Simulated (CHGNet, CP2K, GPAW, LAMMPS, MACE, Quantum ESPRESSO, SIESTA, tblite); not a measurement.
# Amorphous 32Ga2O3-68GeO2 (mol %) (69 atoms) in CP2K, part 2 of 3

How do the settings of CP2K change the result for amorphous 32Ga2O3-68GeO2 (mol %) (69 atoms)? A plane-wave run serves as the yardstick.

Program: CP2K 2026.2; the method stands at each step. Banners, paths, timers and routine set-up lines are dropped from the logs unmarked, and long logs keep their key lines alone; longer cuts are marked.

So far. Step 2 (PBE, DZVP-UZH, 800/50 Ry, diagonalisation): Forces lie 8.3 % from the reference's. Step 3 (PBE, DZVP-MOLOPT-SR, 800/50 Ry, SIGN filter 1e-06, SCF …): Against the first run (8.3 %), the force difference from the reference is 19 %.

### 4. PBE, SZV-MOLOPT-SR, 800/50 Ry, diagonalisation

Method: Kohn-Sham DFT, PBE, GTH-PBE pseudopotentials, Gaussian and plane waves, SZV-MOLOPT-SR-GTH, diagonalisation.

input.inp

```
&GLOBAL
  PROJECT cell
  RUN_TYPE ENERGY_FORCE
  PRINT_LEVEL LOW
&END GLOBAL
&FORCE_EVAL
  METHOD QS
  STRESS_TENSOR ANALYTICAL
  &DFT
    BASIS_SET_FILE_NAME BASIS_MOLOPT
    POTENTIAL_FILE_NAME GTH_POTENTIALS
    &MGRID
      CUTOFF 800
      REL_CUTOFF 50
      NGRIDS 5
    &END MGRID
    &QS
      EPS_DEFAULT 1.0E-12
    &END QS
    &SCF
      SCF_GUESS ATOMIC
      EPS_SCF 5.0E-06
      MAX_SCF 200
      ADDED_MOS 14
      &DIAGONALIZATION
        ALGORITHM STANDARD
      &END DIAGONALIZATION
      &SMEAR ON
        METHOD FERMI_DIRAC
        ELECTRONIC_TEMPERATURE [K] 580
      &END SMEAR
      &MIXING
        METHOD BROYDEN_MIXING
        ALPHA 0.3
        NBROYDEN 12
      &END MIXING
      &PRINT
        &RESTART OFF
        &END RESTART
      &END PRINT
    &END SCF
    &XC
      &XC_FUNCTIONAL PBE
      &END XC_FUNCTIONAL
    &END XC
    &PRINT
      &MULLIKEN ON
      &END MULLIKEN
      &HIRSHFELD ON
        SHAPE_FUNCTION DENSITY
      &END HIRSHFELD
      &MO ON
        EIGENVALUES T
        OCCUPATION_NUMBERS T
        MO_INDEX_RANGE 225 248
        &EACH
          QS_SCF 0
        &END EACH
        ADD_LAST NUMERIC
      &END MO
    &END PRINT
  &END DFT
  &SUBSYS
    &CELL
      A 9.77983 0.00000 0.00000
      B 0.00000 9.77983 0.00000
      C 0.00000 0.00000 9.77983
    &END CELL
    &COORD
      SCALED
      Ga 0.45002 0.06487 0.84015
      Ga 0.05869 0.49702 0.59069
      Ga 0.50704 0.68762 0.92198
      Ga 0.49874 0.75384 0.30319
      Ga 0.11100 0.97895 0.66957
      Ga 0.60355 0.23127 0.62546
      Ga 0.74562 0.82337 0.16820
      Ga 0.68879 0.52482 0.17463
      Ga 0.94616 0.22419 0.70372
      Ga 0.38908 0.55437 0.58836
      Ga 0.25268 0.75031 0.77718
      Ga 0.55373 0.33801 0.35351
      Ge 0.17648 0.44194 0.90767
      Ge 0.55708 0.86681 0.66573
      Ge 0.98186 0.94162 0.94047
      Ge 0.01945 0.57412 0.18178
      Ge 0.51243 0.05009 0.37191
      Ge 0.95277 0.99087 0.41806
      Ge 0.29262 0.24890 0.58956
      Ge 0.28337 0.90821 0.08365
[... 45 atom lines left out ...]
      O 0.77176 0.41115 0.03256
      O 0.11414 0.67872 0.28841
      O 0.49000 0.90274 0.48540
      O 0.60009 0.93070 0.25740
    &END COORD
    &KIND Ga
      BASIS_SET SZV-MOLOPT-SR-GTH-q13
      POTENTIAL GTH-PBE-q13
    &END KIND
    &KIND Ge
      BASIS_SET SZV-MOLOPT-SR-GTH-q4
      POTENTIAL GTH-PBE-q4
    &END KIND
    &KIND O
      BASIS_SET SZV-MOLOPT-SR-GTH-q6
      POTENTIAL GTH-PBE-q6
    &END KIND
  &END SUBSYS
  &PRINT
    &FORCES ON
    &END FORCES
    &STRESS_TENSOR ON
    &END STRESS_TENSOR
  &END PRINT
&END FORCE_EVAL
```

Launch:

```sh
$ OMP_NUM_THREADS=2 cp2k.psmp -i input.inp > output.txt
```

Numbers of over 12 decimals in the logs are rounded to 6 here.

Output:

```text
CP2K| version string:                                       CP2K version 2026.2
 CP2K| Input file name                                                 input.inp
 GLOBAL| Basis set file name                                        BASIS_MOLOPT
 GLOBAL| Potential file name                                      GTH_POTENTIALS
 GLOBAL| Run type                                                   ENERGY_FORCE
 GLOBAL| Total number of message passing processes                             1
 GLOBAL| Number of threads for this process                                    2
 TOTAL NUMBERS AND MAXIMUM NUMBERS
  Total number of            - Atomic kinds:                                   3
                             - Atoms:                                         69
[... lines left out ...]
                        Smear method:                                FERMI_DIRAC
[... lines left out ...]
 Number of electrons:                                                        472
[... lines left out ...]
  Step     Update method    Convergence         Total energy    Change
[... lines left out ...]
  *** SCF run converged in    16 steps ***
[... lines left out ...]
  Fermi energy:                                                 0.156549
  Total energy:                                             -1649.614061
  Total energy (extrapolated to T->0):                      -1649.613986
[... lines left out ...]
 MO| E(Fermi):            0.156549 a.u.          4.259913 eV
[... lines left out ...]
 !-----------------------------------------------------------------------------!
 !-----------------------------------------------------------------------------!
                           Hirshfeld Charges
  #Atom  Element  Kind  Ref Charge     Population                    Net charge
      1       Ga     1      13.000         12.456                         0.544
      2       Ga     1      13.000         12.390                         0.610
      3       Ga     1      13.000         12.434                         0.566
[...]
68       O      3       6.000          6.340                        -0.340
     69       O      3       6.000          6.339                        -0.339
  Total Charge                                                           -0.000
 !-----------------------------------------------------------------------------!
 ENERGY| Total FORCE_EVAL ( QS ) energy [hartree]          -1649.613974
 FORCES| Atomic forces [hartree/bohr]
 FORCES|   Atom     x               y               z               |f|
 FORCES|      1 -1.68124278E-02 -4.53123683E-03 -1.01748921E-02   2.01672572E-02
 FORCES|      2 -9.49806130E-03  8.06417812E-03 -1.59302160E-03   1.25611248E-02
 FORCES|      3  8.17697172E-03 -9.15684938E-03  1.02079716E-03   1.23187980E-02
[...]
FORCES|     68 -1.64109463E-02 -2.96858769E-02 -1.55718301E-02   3.73236164E-02
 FORCES|     69  1.49730680E-02 -3.11800485E-02 -3.17386957E-02   4.69439346E-02
 FORCES| Sum     9.12061881E-05  1.31485809E-03  8.04465363E-04
 FORCES| Total atomic force                                       1.54412916E-03
 STRESS| Analytical stress tensor [bar]
 STRESS|                        x                   y                   z
 STRESS|      x        1.16308977575E+05   1.58005594044E+04  -9.18006475022E+03
 STRESS|      y        1.58005594044E+04   1.04389845878E+05  -1.19582818612E+04
 STRESS|      z       -9.18006475022E+03  -1.19582818612E+04   1.20183670584E+05
 STRESS| 1/3 Trace                                             1.13627498012E+05
```

Against the reference:

- r.m.s. force component: 1.298 eV/Å
- r.m.s. difference of force components: 477.9 meV/Å
- longest difference of force vectors: 1574 meV/Å
- force difference over r.m.s. force: 50.89 %
- slope of forces against the reference's: 1.326
- correlation of force components: 0.9593
- gap (highest filled to lowest empty level): 0.6058 eV
- gap difference: -0.6025 eV
- pressure: 11.36 GPa
- pressure difference: 12.08 GPa

This is a coarse setting, run to see what it loses.

Against the first run (8.3 %), the force difference from the reference is 51 %, with 336 basis functions against 1041; this set comes with other potentials too, so the change isn't the basis's alone.

### 5. PBE, DZVP-MOLOPT-SR, 800/50 Ry, SIGN filter 1e-04, SCF 1e-05

Method: Kohn-Sham DFT, PBE, GTH-PBE pseudopotentials, Gaussian and plane waves, DZVP-MOLOPT-SR-GTH, linear-scaling purification of the density matrix.

input.inp

```
&GLOBAL
  PROJECT cell
  RUN_TYPE ENERGY_FORCE
  PRINT_LEVEL LOW
&END GLOBAL
&FORCE_EVAL
  METHOD QS
  STRESS_TENSOR ANALYTICAL
  &DFT
    BASIS_SET_FILE_NAME BASIS_MOLOPT
    POTENTIAL_FILE_NAME GTH_POTENTIALS
    &MGRID
      CUTOFF 800
      REL_CUTOFF 50
      NGRIDS 5
    &END MGRID
    &QS
      EPS_DEFAULT 1.0E-10
      LS_SCF T
    &END QS
    &LS_SCF
      PURIFICATION_METHOD SIGN
      EPS_FILTER 1.0E-04
      EPS_SCF 1.0E-05
      MAX_SCF 60
      S_PRECONDITIONER ATOMIC
      MIXING_FRACTION 0.45
      REPORT_ALL_SPARSITIES F
    &END LS_SCF
    &XC
      &XC_FUNCTIONAL PBE
      &END XC_FUNCTIONAL
    &END XC
    &PRINT
      &MULLIKEN ON
      &END MULLIKEN
    &END PRINT
  &END DFT
  &SUBSYS
    &CELL
      A 9.77983 0.00000 0.00000
      B 0.00000 9.77983 0.00000
      C 0.00000 0.00000 9.77983
    &END CELL
    &TOPOLOGY
      COORD_FILE_NAME structure.xyz
      COORD_FILE_FORMAT XYZ
    &END TOPOLOGY
    &KIND Ga
      BASIS_SET DZVP-MOLOPT-SR-GTH-q13
      POTENTIAL GTH-PBE-q13
    &END KIND
    &KIND Ge
      BASIS_SET DZVP-MOLOPT-SR-GTH-q4
      POTENTIAL GTH-PBE-q4
    &END KIND
    &KIND O
      BASIS_SET DZVP-MOLOPT-SR-GTH-q6
      POTENTIAL GTH-PBE-q6
    &END KIND
  &END SUBSYS
  &PRINT
    &FORCES ON
    &END FORCES
    &STRESS_TENSOR ON
    &END STRESS_TENSOR
  &END PRINT
&END FORCE_EVAL
```

structure.xyz

```xyz
69

[... 69 atom lines left out: the same atoms as in the first run ...]
```

Launch:

```sh
$ OMP_NUM_THREADS=1 mpirun -np 4 cp2k.psmp -i input.inp > output.txt
```

Output:

```text
CP2K| version string:                                       CP2K version 2026.2
 CP2K| Input file name                                                 input.inp
 GLOBAL| Basis set file name                                        BASIS_MOLOPT
 GLOBAL| Potential file name                                      GTH_POTENTIALS
 GLOBAL| Run type                                                   ENERGY_FORCE
 GLOBAL| Total number of message passing processes                             4
 GLOBAL| Number of threads for this process                                    1
 TOTAL NUMBERS AND MAXIMUM NUMBERS
  Total number of            - Atomic kinds:                                   3
                             - Atoms:                                         69
[... lines left out ...]
 Re-scaling the density matrix to get the right number of electrons
[... lines left out ...]
 Density matrix:  iter, mu, trace error:  1  -0.100000000   -66.987627187
[... lines left out ...]
 Density matrix:  iter, mu, trace error:  2  -0.090000000   -59.991533108
[... lines left out ...]
 Density matrix:  iter, mu, trace error:  3  -0.070000000   -39.998718560
[... lines left out ...]
 Density matrix:  iter, mu, trace error:  1   0.130000000     0.000622352
[... lines left out ...]
 Density matrix:  iter, mu, trace error:  1   0.130000000     0.001058234
[... lines left out ...]
 SCF run converged in     7 steps.
 !-----------------------------------------------------------------------------!
                     Mulliken Population Analysis
 #  Atom  Element  Kind  Atomic population                           Net charge
       1     Ga       1         12.227510                              0.772490
       2     Ga       1         12.171599                              0.828401
       3     Ga       1         12.172196                              0.827804
[...]
68     O        3          6.728280                             -0.728280
      69     O        3          6.632091                             -0.632091
 # Total charge                            471.994366                  0.005634
 !-----------------------------------------------------------------------------!
 ENERGY| Total FORCE_EVAL ( QS ) energy [hartree]          -1652.056772
 FORCES| Atomic forces [hartree/bohr]
 FORCES|   Atom     x               y               z               |f|
 FORCES|      1 -1.02465316E-02  1.55038018E-03 -9.24626489E-03   1.38884305E-02
 FORCES|      2 -3.93096592E-03 -9.61021351E-04 -6.03173578E-03   7.26346279E-03
 FORCES|      3  3.84513313E-03 -7.14685245E-03  4.26119057E-03   9.16625844E-03
[...]
FORCES|     68 -1.40539676E-02 -1.46754956E-02 -1.82716372E-02   2.73264872E-02
 FORCES|     69  1.00867466E-02 -2.69734478E-02 -2.31958738E-02   3.69778029E-02
 FORCES| Sum     1.62978383E-04  1.87781828E-03  8.78150725E-04
 FORCES| Total atomic force                                       2.07940187E-03
 STRESS| Analytical stress tensor [bar]
 STRESS|                        x                   y                   z
 STRESS|      x        1.25555365067E+04   2.30866793759E+04  -6.14998616991E+03
 STRESS|      y        2.30866793759E+04  -6.48849977318E+03  -3.28169896144E+03
 STRESS|      z       -6.14998616991E+03  -3.28169896144E+03   6.92508083058E+03
 STRESS| 1/3 Trace                                             4.33070585470E+03
```

Numbers from this run, and their distance from the reference:

- r.m.s. force component: 0.9513 eV/Å
- r.m.s. difference of force components: 193.8 meV/Å
- longest difference of force vectors: 887.5 meV/Å
- force difference over r.m.s. force: 20.64 %
- slope of forces against the reference's: 0.9918
- correlation of force components: 0.979
- pressure: 0.4331 GPa
- pressure difference: 1.152 GPa
- energy less the same-level run's: 15.71 meV/atom
- r.m.s. force difference from the same-level run: 190.6 meV/Å

This is a coarse setting, run to see what it loses.

Against the first run (8.3 %), the force difference from the reference is 21 % (7 SCF steps against 14).

[end of part 2 of 3]

[Also dropped from logs without a mark: logging warnings of Python, and SIESTA's first energy breakdown and zero terms.]

[Logs are printed without paths, hosts, clocks, repeated set-up lines and the standing remarks that a program may print on its own settings, such as how far it seeks lower states.]

[Hosts, paths, dates, database ids (printed as entryN), source tags and the programs' standing remarks are cut or masked in the printed files.]

[This study's Quantum ESPRESSO runs used version 7.5.]
